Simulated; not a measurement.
Records of electronic-structure calculations.

```
! title: How Sc(0001) screens a field
! method: plane-wave DFT, PBE, built-in PAW (and 1 further level or step)
! program: unnamed code
! settings of one run: cutoff 420 eV, 18×18×1 k-mesh, smearing width 0.1 eV, metal Sc, face 0001, 6 layers
! cost: 9 runs, 7.9 min in all on 2 threads of Arm Neoverse V1, shared host (the runs of this entry)
! notes: The program’s warnings: xc potential rough in thin density. The atoms are held at bulk positions with the tabulated experimental lattice constant.
! work function: 3.65 eV
! image plane, upper face: 2.61 Å
! induced electrons on the upper face over ε₀E: -0.998
! equivalent conductor thickness p/(ε₀AE): 18.4 Å
! inner field over outer field: -5.2e-4
CELL_PARAMETERS angstrom
3.31000 0.00000 0.00000
1.65500 2.86654 0.00000
0.00000 0.00000 31.19035
ATOMIC_POSITIONS crystal
Sc 0.66667 0.66667 0.28855
Sc 0.00000 0.00000 0.37313
Sc 0.66667 0.66667 0.45771
Sc 0.00000 0.00000 0.54229
Sc 0.66667 0.66667 0.62687
Sc 0.00000 0.00000 0.71145
```

[Logs are printed without paths, hosts, clocks, repeated set-up lines and the standing remarks that a program may print on its own settings, such as how far it seeks lower states.]

[Hosts, paths, dates, database ids (printed as entryN), source tags and the programs' standing remarks are cut or masked in the printed files.]

[Maps of the electrostatic potential energy from the program leave out the sawtooth potential of an applied field or a dipole correction, so their vacuum need not be flat; planar profiles and work functions include it.]
